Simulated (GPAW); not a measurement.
# Screening of a field by V2COS MXene monolayer

How does V2COS MXene monolayer screen a perpendicular field?

Calculated with GPAW 26.7.0; GPAW, PAW setups; layer in a repeated cell with vacuum, relaxation of atoms and in-plane cell, in the first sound run; inputs show where later runs differ.

## (1) The starting structure

The cell holds 5 atoms: 1 S, 2 V, 1 C and 1 O. Its edges and angles: a = 3.012 Å, b = 3.012 Å, c = 21.131 Å, α = 90.0°, β = 90.0°, γ = 120.0°. Vacuum lies along c.

## (2) Relaxing the atoms

Forces are removed first; all later runs use this geometry.

Contents of run.py:

```python
import json
import numpy as np
from ase import Atoms
from ase.filters import FrechetCellFilter
from ase.optimize import BFGS
from gpaw import GPAW, PW

slab = Atoms(
    ['S', 'V', 'C', 'V', 'O'],
    positions=[
        [-0.00000, 1.73907, 8.00000],
        [1.50608, 0.86953, 9.69292],
        [0.00000, 0.00000, 10.88143],
        [-0.00000, 1.73907, 12.06995],
        [1.50608, 0.86953, 13.13062]],
    cell=[[3.01215, 0.0, 0.0], [-1.50608, 2.6086, 0.0], [0.0, 0.0, 21.1306]],
    pbc=[True, True, True],
    magmoms=[0.0, 2.0, 0.0, 2.0, 0.0])

slab.calc = GPAW(mode=PW(600), xc='PBE', kpts={'size': (12, 12, 1), 'gamma': True},
                 occupations={'name': 'fermi-dirac', 'width': 0.05}, nbands='160%',
                 convergence={'density': 1e-05}, maxiter=200,
                 symmetry={'tolerance': 1e-3}, txt='slab.txt')
result = {}
# The in-plane cell is free; stress needs a cell that repeats along all three vectors
path = []
opt = BFGS(FrechetCellFilter(slab, mask=[1, 1, 0, 0, 0, 1]), maxstep=0.2)
opt.attach(lambda: path.append((slab.get_potential_energy(), slab.positions.tolist(), slab.get_forces().tolist())))
result['relaxed'] = bool(opt.run(fmax=0.02, steps=45))
result['path'] = path
result['cell'] = slab.cell.tolist()
print('in-plane lattice', slab.cell.cellpar().round(4)[[0, 1, 5]])
energy = slab.get_potential_energy()
fermi = slab.calc.get_fermi_level()
v = slab.calc.get_electrostatic_potential().mean((0, 1)) - fermi
n = slab.calc.get_pseudo_density().mean((0, 1))
L = slab.cell[2, 2]
z = np.arange(len(v)) * L / len(v)
low, high = slab.positions[:, 2].min(), slab.positions[:, 2].max()
below, above = np.interp([low - 5.8, high + 5.8], z, v)
slopes = [np.interp(x, z, np.gradient(v, z)) for x in (low - 5.8, high + 5.8)]
eps = np.array([[slab.calc.get_eigenvalues(k, s) for k in range(len(slab.calc.get_ibz_k_points()))]
                for s in range(slab.calc.get_number_of_spins())]) - fermi
top, bottom = eps[eps < 0].max(), eps[eps > 0].min()
dipole = slab.get_dipole_moment()[2]
print(f'energy {energy:.4f} eV, Fermi level {fermi:.4f} eV, dipole {dipole:.5f} e A')
print(f'potential 5.8 A off the faces, from the Fermi level: lower {below:.4f} eV, upper {above:.4f} eV')
print(f'slope of the potential there: lower {slopes[0]:.5f}, upper {slopes[1]:.5f} eV/A')
print(f'nearest levels on the mesh: {top:.4f} and {bottom:.4f} eV')
print('magnetic moment', round(slab.get_magnetic_moment(), 3))
result.update(energy=energy, fermi=fermi, dipole=dipole, below=below, above=above, slopes=slopes, edges=[top, bottom],
              z=z.tolist(), v=v.tolist(), n=n.tolist(), positions=slab.positions.tolist(),
              forces=slab.get_forces(apply_constraint=False).tolist(), moments=slab.get_magnetic_moments().tolist())
json.dump(result, open('result.json', 'w'))
```

Launch:

```sh
> OMP_NUM_THREADS=1 OPENBLAS_NUM_THREADS=1 python run.py
```

What it wrote:

```text
Step          Energy          fmax
BFGS:    0      -40.501738        1.197678
BFGS:    1      -40.563425        0.998856
BFGS:    2      -40.671188        0.980293
BFGS:    3      -40.683713        0.679696
BFGS:    4      -40.695303        0.086548
BFGS:    5      -40.695729        0.053016
BFGS:    6      -40.695956        0.024843
BFGS:    7      -40.696372        0.025231
BFGS:    8      -40.696643        0.025024
BFGS:    9      -40.696994        0.028679
BFGS:   10      -40.697198        0.019021
in-plane lattice [  2.9679   2.9679 120.0001]
energy -40.6881 eV, Fermi level -0.7380 eV, dipole -0.07789 e A
potential 5.8 A off the faces, from the Fermi level: lower 5.6938 eV, upper 6.0964 eV
slope of the potential there: lower -0.08729, upper -0.08701 eV/A
nearest levels on the mesh: -0.0276 and 0.0617 eV
magnetic moment -0.0
```

It took 34 min on 1 thread of Arm Neoverse V2, shared host; peak memory 0.59 GiB.

This step gave:

```
dipole along the normal                    : -0.07789 e·Å
levels nearest the Fermi level on the mesh : -0.02761, 0.06172 eV from the Fermi level
sum of the site moments                    : 0 μB
```

The electrostatic potential energy of an electron (without an applied field's), less the Fermi level, planar mean oscillates, so the rows of the table below give means over windows of 0.5 Å about each position, cut where the curve ends. Its maxima inside the range that stand out by 2 % of the span (Å: eV): 8.89: -4.73, 10.39: -9.09, 11.36: -7.83, 12.68: -9.60. Its minima: 8.10: -22.4, 9.77: -17.5, 10.83: -13.5, 12.06: -17.8, 12.94: -12.0.

The electrostatic potential energy of an electron (without an applied field's), less the Fermi level, planar mean by z; means over each step:

```csv
z (Å),"electrostatic potential energy of an electron (without an applied field's), less the Fermi level, planar mean (eV)"
0.0,5.88
0.5,5.85
1.0,5.81
1.5,5.77
2.0,5.72
2.5,5.68
3.0,5.63
3.5,5.59
4.0,5.55
4.5,5.50
5.0,5.46
5.5,5.40
6.0,5.30
6.5,4.95
7.0,3.39
7.5,-3.43
8.0,-18.7
8.5,-12.1
9.0,-5.90
9.5,-14.1
10.0,-14.4
10.5,-10.3
11.0,-11.2
11.5,-9.92
12.0,-16.6
12.5,-11.7
13.0,-10.3
13.5,0.645
14.0,5.62
14.5,6.33
15.0,6.41
15.5,6.38
16.0,6.34
16.5,6.30
17.0,6.26
17.5,6.21
18.0,6.17
18.5,6.13
19.0,6.08
19.5,6.04
20.0,5.99
20.5,5.95
21.0,5.92
```

Table of pseudo valence density, planar mean by z:

```csv
z (Å),"pseudo valence density, planar mean (e/Å³)"
5.0,1.7e-4
5.5,8.0e-4
6.0,0.00386
6.5,0.0194
7.0,0.0969
7.5,0.342
8.0,0.445
8.5,0.533
9.0,0.445
9.5,1.43
10.0,1.42
10.5,0.621
11.0,0.593
11.5,0.710
12.0,1.93
12.5,0.939
13.0,0.985
13.5,0.415
14.0,0.0642
14.5,0.00929
15.0,0.00144
15.5,2.3e-4
16.0,4.2e-5
```

The relaxation lowered the energy of the cell by 0.196 eV (energies extrapolated to zero smearing; the optimiser's log prints free energies). The largest force left on a free atom is 0.019 eV/Å.

## (3) Plane waves, PBE

The work function is the vacuum plateau of the electrostatic potential less the Fermi level; a dipole layer lets the two faces have plateaus of their own.

This step: GPAW, PAW setups; slab in vacuum (GPAW 26.7.0).

The cell differs from the one that the last finished run ended in (c 21.131 → 20.918 Å).

Edit run.py of step 2 so:

```diff
@@ -3,4 +3,2 @@
 from ase import Atoms
-from ase.filters import FrechetCellFilter
-from ase.optimize import BFGS
 from gpaw import GPAW, PW
@@ -10,24 +8,17 @@
     positions=[
-        [-0.00000, 1.73907, 8.00000],
-        [1.50608, 0.86953, 9.69292],
-        [0.00000, 0.00000, 10.88143],
-        [-0.00000, 1.73907, 12.06995],
-        [1.50608, 0.86953, 13.13062]],
-    cell=[[3.01215, 0.0, 0.0], [-1.50608, 2.6086, 0.0], [0.0, 0.0, 21.1306]],
-    pbc=[True, True, True],
+        [-0.00000, 1.71354, 8.00000],
+        [1.48397, 0.85676, 9.62591],
+        [-0.00000, 0.00000, 10.72920],
+        [-0.00000, 1.71354, 11.92350],
+        [1.48397, 0.85676, 12.91809]],
+    cell=[[2.96793, -0.0, 0.0], [-1.48397, 2.5703, 0.0], [0.0, 0.0, 20.9181]],
+    pbc=[True, True, False],
     magmoms=[0.0, 2.0, 0.0, 2.0, 0.0])
 
-slab.calc = GPAW(mode=PW(600), xc='PBE', kpts={'size': (12, 12, 1), 'gamma': True},
+slab.calc = GPAW(mode=PW(500), xc='PBE', kpts={'size': (12, 12, 1), 'gamma': True},
                  occupations={'name': 'fermi-dirac', 'width': 0.05}, nbands='160%',
                  convergence={'density': 1e-05}, maxiter=200,
+                 poissonsolver={'dipolelayer': 'xy'},
                  symmetry={'tolerance': 1e-3}, txt='slab.txt')
 result = {}
-# The in-plane cell is free; stress needs a cell that repeats along all three vectors
-path = []
-opt = BFGS(FrechetCellFilter(slab, mask=[1, 1, 0, 0, 0, 1]), maxstep=0.2)
-opt.attach(lambda: path.append((slab.get_potential_energy(), slab.positions.tolist(), slab.get_forces().tolist())))
-result['relaxed'] = bool(opt.run(fmax=0.02, steps=45))
-result['path'] = path
-result['cell'] = slab.cell.tolist()
-print('in-plane lattice', slab.cell.cellpar().round(4)[[0, 1, 5]])
 energy = slab.get_potential_energy()
```

What it wrote:

```text
energy -40.3348 eV, Fermi level -0.6980 eV, dipole -0.05381 e A
potential 5.8 A off the faces, from the Fermi level: lower 5.2810 eV, upper 6.5499 eV
slope of the potential there: lower -0.00076, upper 0.00010 eV/A
nearest levels on the mesh: -0.0275 and 0.0613 eV
magnetic moment -0.0
```

Wall time 3.1 min (1 thread); peak memory 0.32 GiB.

Numbers from this step:

| Item | Value |
| --- | --- |
| dipole along the normal | -0.05381 e·Å |
| levels nearest the Fermi level on the mesh | -0.02748, 0.06125 eV from the Fermi level |
| upper work function | 6.550 eV |
| lower work function | 5.281 eV |

The electrostatic potential energy of an electron (without an applied field's), less the Fermi level, planar mean oscillates, so the rows of the table below give means over windows of 1.36 Å about each position, cut where the curve ends. Its maxima inside the range that stand out by 2 % of the span (Å: eV): 8.8: -4.76, 10.3: -9.11, 11.2: -7.80, 12.6: -9.68. Its minima: 8.0: -22.3, 9.6: -17.5, 10.7: -13.5, 11.9: -17.8, 12.9: -12.1.

Electrostatic potential energy of an electron (without an applied field's), less the Fermi level, planar mean against z; means over each step:

z (Å), electrostatic potential energy of an electron (without an applied field's), less the Fermi level, planar mean (eV) and a bar from the least value:
```
     0.68        5.4 ############################
     2.04        5.3 ############################
     3.40        5.3 ############################
     4.76        5.3 ############################
     6.12        5.0 ############################
     7.48       -7.8 ########
     8.84      -10.0 ####
    10.20      -12.9 
    11.56      -12.7 
    12.92       -6.8 #########
    14.28        6.1 #############################
    15.64        6.5 ##############################
    17.00        6.5 ##############################
    18.36        6.5 ##############################
    19.72        6.5 ##############################
```

Table of pseudo valence density, planar mean by z:

z (Å), pseudo valence density, planar mean (e/Å³) and a bar:
```
        4       0.00 
        5       0.00 
        6       0.01 
        7       0.14 ##
        8       0.45 #######
        9       0.52 ########
       10       1.10 #################
       11       0.58 #########
       12       1.92 ##############################
       13       0.94 ###############
       14       0.04 #
       15       0.00 
       16       0.00
```

Force by atom:

```csv
atom,x (eV/Å),y (eV/Å),z (eV/Å),size
S1,0.0000,0.0000,0.0106,0.0106
V2,0.0000,0.0000,-0.0133,0.0133
C3,0.0000,0.0000,-0.0223,0.0223
V4,0.0000,0.0000,0.0136,0.0136
O5,0.0000,0.0000,0.0665,0.0665
```

The potential is flat to 7.6e-4 eV/Å where it is read, so the vacuum is wide enough.

## (4) Field on

A uniform field along the normal polarises the slab; the atoms stay fixed, so this is the electronic response alone.

Edit run.py of step 3 so:

```diff
@@ -4,2 +4,3 @@
 from gpaw import GPAW, PW
+from gpaw.external import ConstantElectricField
 
@@ -21,2 +22,3 @@
                  poissonsolver={'dipolelayer': 'xy'},
+                 external=ConstantElectricField(-0.2, [0, 0, 1]),
                  symmetry={'tolerance': 1e-3}, txt='slab.txt')
```

What it wrote:

```text
energy -40.3511 eV, Fermi level -0.6643 eV, dipole -0.10812 e A
potential 5.8 A off the faces, from the Fermi level: lower 4.5832 eV, upper 7.1491 eV
slope of the potential there: lower -0.00077, upper 0.00011 eV/A
nearest levels on the mesh: -0.0275 and 0.0617 eV
magnetic moment -0.0
```

Wall time 10 min (1 thread); peak memory 0.69 GiB.

Numbers from this step:

- dipole along the normal: -0.1081 e·Å
- levels nearest the Fermi level on the mesh: -0.02746, 0.06166 eV from the Fermi level
- potential below the slab, the applied field's own ramp left out: 4.583 eV from the Fermi level
- potential above the slab, the applied field's own ramp left out: 7.149 eV from the Fermi level

The electrostatic potential energy of an electron (without an applied field's), less the Fermi level, planar mean oscillates, so the rows of the table below give means over windows of 0.5 Å about each position, cut where the curve ends. Its maxima inside the range that stand out by 2 % of the span (Å: eV): 8.81: -5.09, 10.27: -9.15, 11.23: -7.65, 12.59: -9.27, 18.40: 7.15. Its minima: 8.04: -22.8, 9.59: -17.6, 10.75: -13.4, 11.91: -17.5, 12.88: -11.6.

The electrostatic potential energy of an electron (without an applied field's), less the Fermi level, planar mean by z; means over each step:

```csv
z (Å),"electrostatic potential energy of an electron (without an applied field's), less the Fermi level, planar mean (eV)"
0.0,5.40
0.5,4.66
1.0,4.58
1.5,4.58
2.0,4.58
2.5,4.58
3.0,4.58
3.5,4.58
4.0,4.58
4.5,4.58
5.0,4.58
5.5,4.56
6.0,4.47
6.5,4.04
7.0,1.89
7.5,-7.25
8.0,-20.4
8.5,-9.43
9.0,-7.38
9.5,-15.9
10.0,-12.8
10.5,-11.1
11.0,-9.91
11.5,-11.4
12.0,-16.1
12.5,-10.4
13.0,-8.23
13.5,3.23
14.0,6.56
14.5,7.05
15.0,7.13
15.5,7.15
16.0,7.15
16.5,7.15
17.0,7.15
17.5,7.15
18.0,7.15
18.5,7.15
19.0,7.15
19.5,7.15
20.0,7.15
20.5,6.98
```

Force by atom:

```csv
atom,x (eV/Å),y (eV/Å),z (eV/Å),size
S1,0.000,0.000,0.007,0.007
V2,0.000,0.000,-0.007,0.007
C3,0.000,0.000,-0.019,0.019
V4,0.000,0.000,-0.042,0.042
O5,0.001,0.000,0.114,0.114
```

The dipole is now -0.108 e Å, against -0.054 in the run without a field.

## (5) Field on

Edit run.py of step 4 so:

```diff
@@ -22,3 +22,3 @@
                  poissonsolver={'dipolelayer': 'xy'},
-                 external=ConstantElectricField(-0.2, [0, 0, 1]),
+                 external=ConstantElectricField(-0.1, [0, 0, 1]),
                  symmetry={'tolerance': 1e-3}, txt='slab.txt')
```

What it wrote:

```text
energy -40.3416 eV, Fermi level -0.6808 eV, dipole -0.08080 e A
potential 5.8 A off the faces, from the Fermi level: lower 4.9313 eV, upper 6.8492 eV
slope of the potential there: lower -0.00077, upper 0.00010 eV/A
nearest levels on the mesh: -0.0275 and 0.0615 eV
magnetic moment -0.0
```

It took 10 min on 1 thread; peak memory 0.69 GiB.

This step gave:

```yaml
dipole_along_the_normal: -0.08080 e·Å
levels_nearest_the_fermi_level_on_the_mesh: -0.02748, 0.06150 eV from the Fermi level
potential_below_the_slab_the_applied_field_s_own_ramp_left_out: 4.931 eV from the Fermi level
potential_above_the_slab_the_applied_field_s_own_ramp_left_out: 6.849 eV from the Fermi level
```

The electrostatic potential energy of an electron (without an applied field's), less the Fermi level, planar mean oscillates, so the rows of the table below give means over windows of 1.36 Å about each position, cut where the curve ends. Its maxima inside the range that stand out by 2 % of the span (Å: eV): 8.8: -4.93, 10.3: -9.13, 11.2: -7.72, 12.6: -9.47, 18.3: 6.85. Its minima: 8.0: -22.5, 9.6: -17.6, 10.7: -13.4, 11.9: -17.7, 12.9: -11.8.

Electrostatic potential energy of an electron (without an applied field's), less the Fermi level, planar mean against z; means over each step:

```csv
z (Å),"electrostatic potential energy of an electron (without an applied field's), less the Fermi level, planar mean (eV)"
0.68,5.07
2.04,4.93
3.40,4.93
4.76,4.93
6.12,4.64
7.48,-8.08
8.84,-10.1
10.20,-12.9
11.56,-12.6
12.92,-6.58
14.28,6.40
15.64,6.85
17.00,6.85
18.36,6.85
19.72,6.85
```

Force by atom:

```csv
atom,x (eV/Å),y (eV/Å),z (eV/Å),size
S1,0.0000,-0.0001,0.0092,0.0092
V2,-0.0001,0.0001,-0.0101,0.0101
C3,0.0001,0.0000,-0.0198,0.0198
V4,-0.0002,0.0001,-0.0144,0.0144
O5,0.0008,-0.0004,0.0906,0.0906
```

The dipole is now -0.0808 e Å, against -0.054 in the run without a field.

## (6) In a field

Edit run.py of step 5 so:

```diff
@@ -22,3 +22,3 @@
                  poissonsolver={'dipolelayer': 'xy'},
-                 external=ConstantElectricField(-0.1, [0, 0, 1]),
+                 external=ConstantElectricField(-0.05, [0, 0, 1]),
                  symmetry={'tolerance': 1e-3}, txt='slab.txt')
```

What it wrote:

```text
energy -40.3379 eV, Fermi level -0.6894 eV, dipole -0.06712 e A
potential 5.8 A off the faces, from the Fermi level: lower 5.1061 eV, upper 6.6995 eV
slope of the potential there: lower -0.00077, upper 0.00010 eV/A
nearest levels on the mesh: -0.0275 and 0.0614 eV
magnetic moment -0.0
```

Elapsed: 11 min, on 1 thread; peak memory 0.69 GiB.

The electrostatic potential energy of an electron (without an applied field's), less the Fermi level, planar mean oscillates, so the rows of the table below give means over windows of 1.36 Å about each position, cut where the curve ends. Its maxima inside the range that stand out by 2 % of the span (Å: eV): 8.8: -4.85, 10.3: -9.12, 11.2: -7.76, 12.6: -9.58. Its minima: 8.0: -22.4, 9.6: -17.5, 10.7: -13.5, 11.9: -17.7, 12.9: -11.9.

The electrostatic potential energy of an electron (without an applied field's), less the Fermi level, planar mean by z; means over each step:

z (Å), electrostatic potential energy of an electron (without an applied field's), less the Fermi level, planar mean (eV) and a bar from the least value:
```
     0.68        5.2 ############################
     2.04        5.1 ############################
     3.40        5.1 ############################
     4.76        5.1 ############################
     6.12        4.8 ###########################
     7.48       -7.9 ########
     8.84      -10.1 ####
    10.20      -12.9 
    11.56      -12.6 
    12.92       -6.7 #########
    14.28        6.3 #############################
    15.64        6.7 ##############################
    17.00        6.7 ##############################
    18.36        6.7 ##############################
    19.72        6.7 ##############################
```

## (7) In a field

Edit run.py of step 6 so:

```diff
@@ -22,3 +22,3 @@
                  poissonsolver={'dipolelayer': 'xy'},
-                 external=ConstantElectricField(-0.05, [0, 0, 1]),
+                 external=ConstantElectricField(0.05, [0, 0, 1]),
                  symmetry={'tolerance': 1e-3}, txt='slab.txt')
```

What it wrote:

```text
energy -40.3325 eV, Fermi level -0.7067 eV, dipole -0.03980 e A
potential 5.8 A off the faces, from the Fermi level: lower 5.4557 eV, upper 6.4010 eV
slope of the potential there: lower -0.00077, upper 0.00010 eV/A
nearest levels on the mesh: -0.0274 and 0.0611 eV
magnetic moment -0.0
```

Wall time 9.1 min (1 thread); peak memory 0.69 GiB.

## (8) In a field

Edit run.py of step 7 so:

```diff
@@ -22,3 +22,3 @@
                  poissonsolver={'dipolelayer': 'xy'},
-                 external=ConstantElectricField(0.05, [0, 0, 1]),
+                 external=ConstantElectricField(0.1, [0, 0, 1]),
                  symmetry={'tolerance': 1e-3}, txt='slab.txt')
```

What it wrote:

```text
energy -40.3308 eV, Fermi level -0.7156 eV, dipole -0.02610 e A
potential 5.8 A off the faces, from the Fermi level: lower 5.6311 eV, upper 6.2516 eV
slope of the potential there: lower -0.00077, upper 0.00010 eV/A
nearest levels on the mesh: -0.0275 and 0.0611 eV
magnetic moment 0.0
```

Wall time 11 min (1 thread); peak memory 0.69 GiB.

The dipole is now -0.0261 e Å, against -0.054 in the run without a field.

## (9) In a field

Edit run.py of step 8 so:

```diff
@@ -22,3 +22,3 @@
                  poissonsolver={'dipolelayer': 'xy'},
-                 external=ConstantElectricField(0.1, [0, 0, 1]),
+                 external=ConstantElectricField(0.2, [0, 0, 1]),
                  symmetry={'tolerance': 1e-3}, txt='slab.txt')
```

What it wrote:

```text
energy -40.3296 eV, Fermi level -0.7338 eV, dipole 0.00128 e A
potential 5.8 A off the faces, from the Fermi level: lower 5.9827 eV, upper 5.9537 eV
slope of the potential there: lower -0.00077, upper 0.00010 eV/A
nearest levels on the mesh: -0.0275 and 0.0609 eV
magnetic moment 0.0
```

Run time: 12 min. Hardware: 1 thread; peak memory 0.69 GiB.

The dipole is now 0.00128 e Å, against -0.054 in the run without a field.

[end of part 1 of 2]

[Logs are printed without paths, hosts, clocks, repeated set-up lines and the standing remarks that a program may print on its own settings, such as how far it seeks lower states.]

[Hosts, paths, dates, database ids (printed as entryN), source tags and the programs' standing remarks are cut or masked in the printed files.]
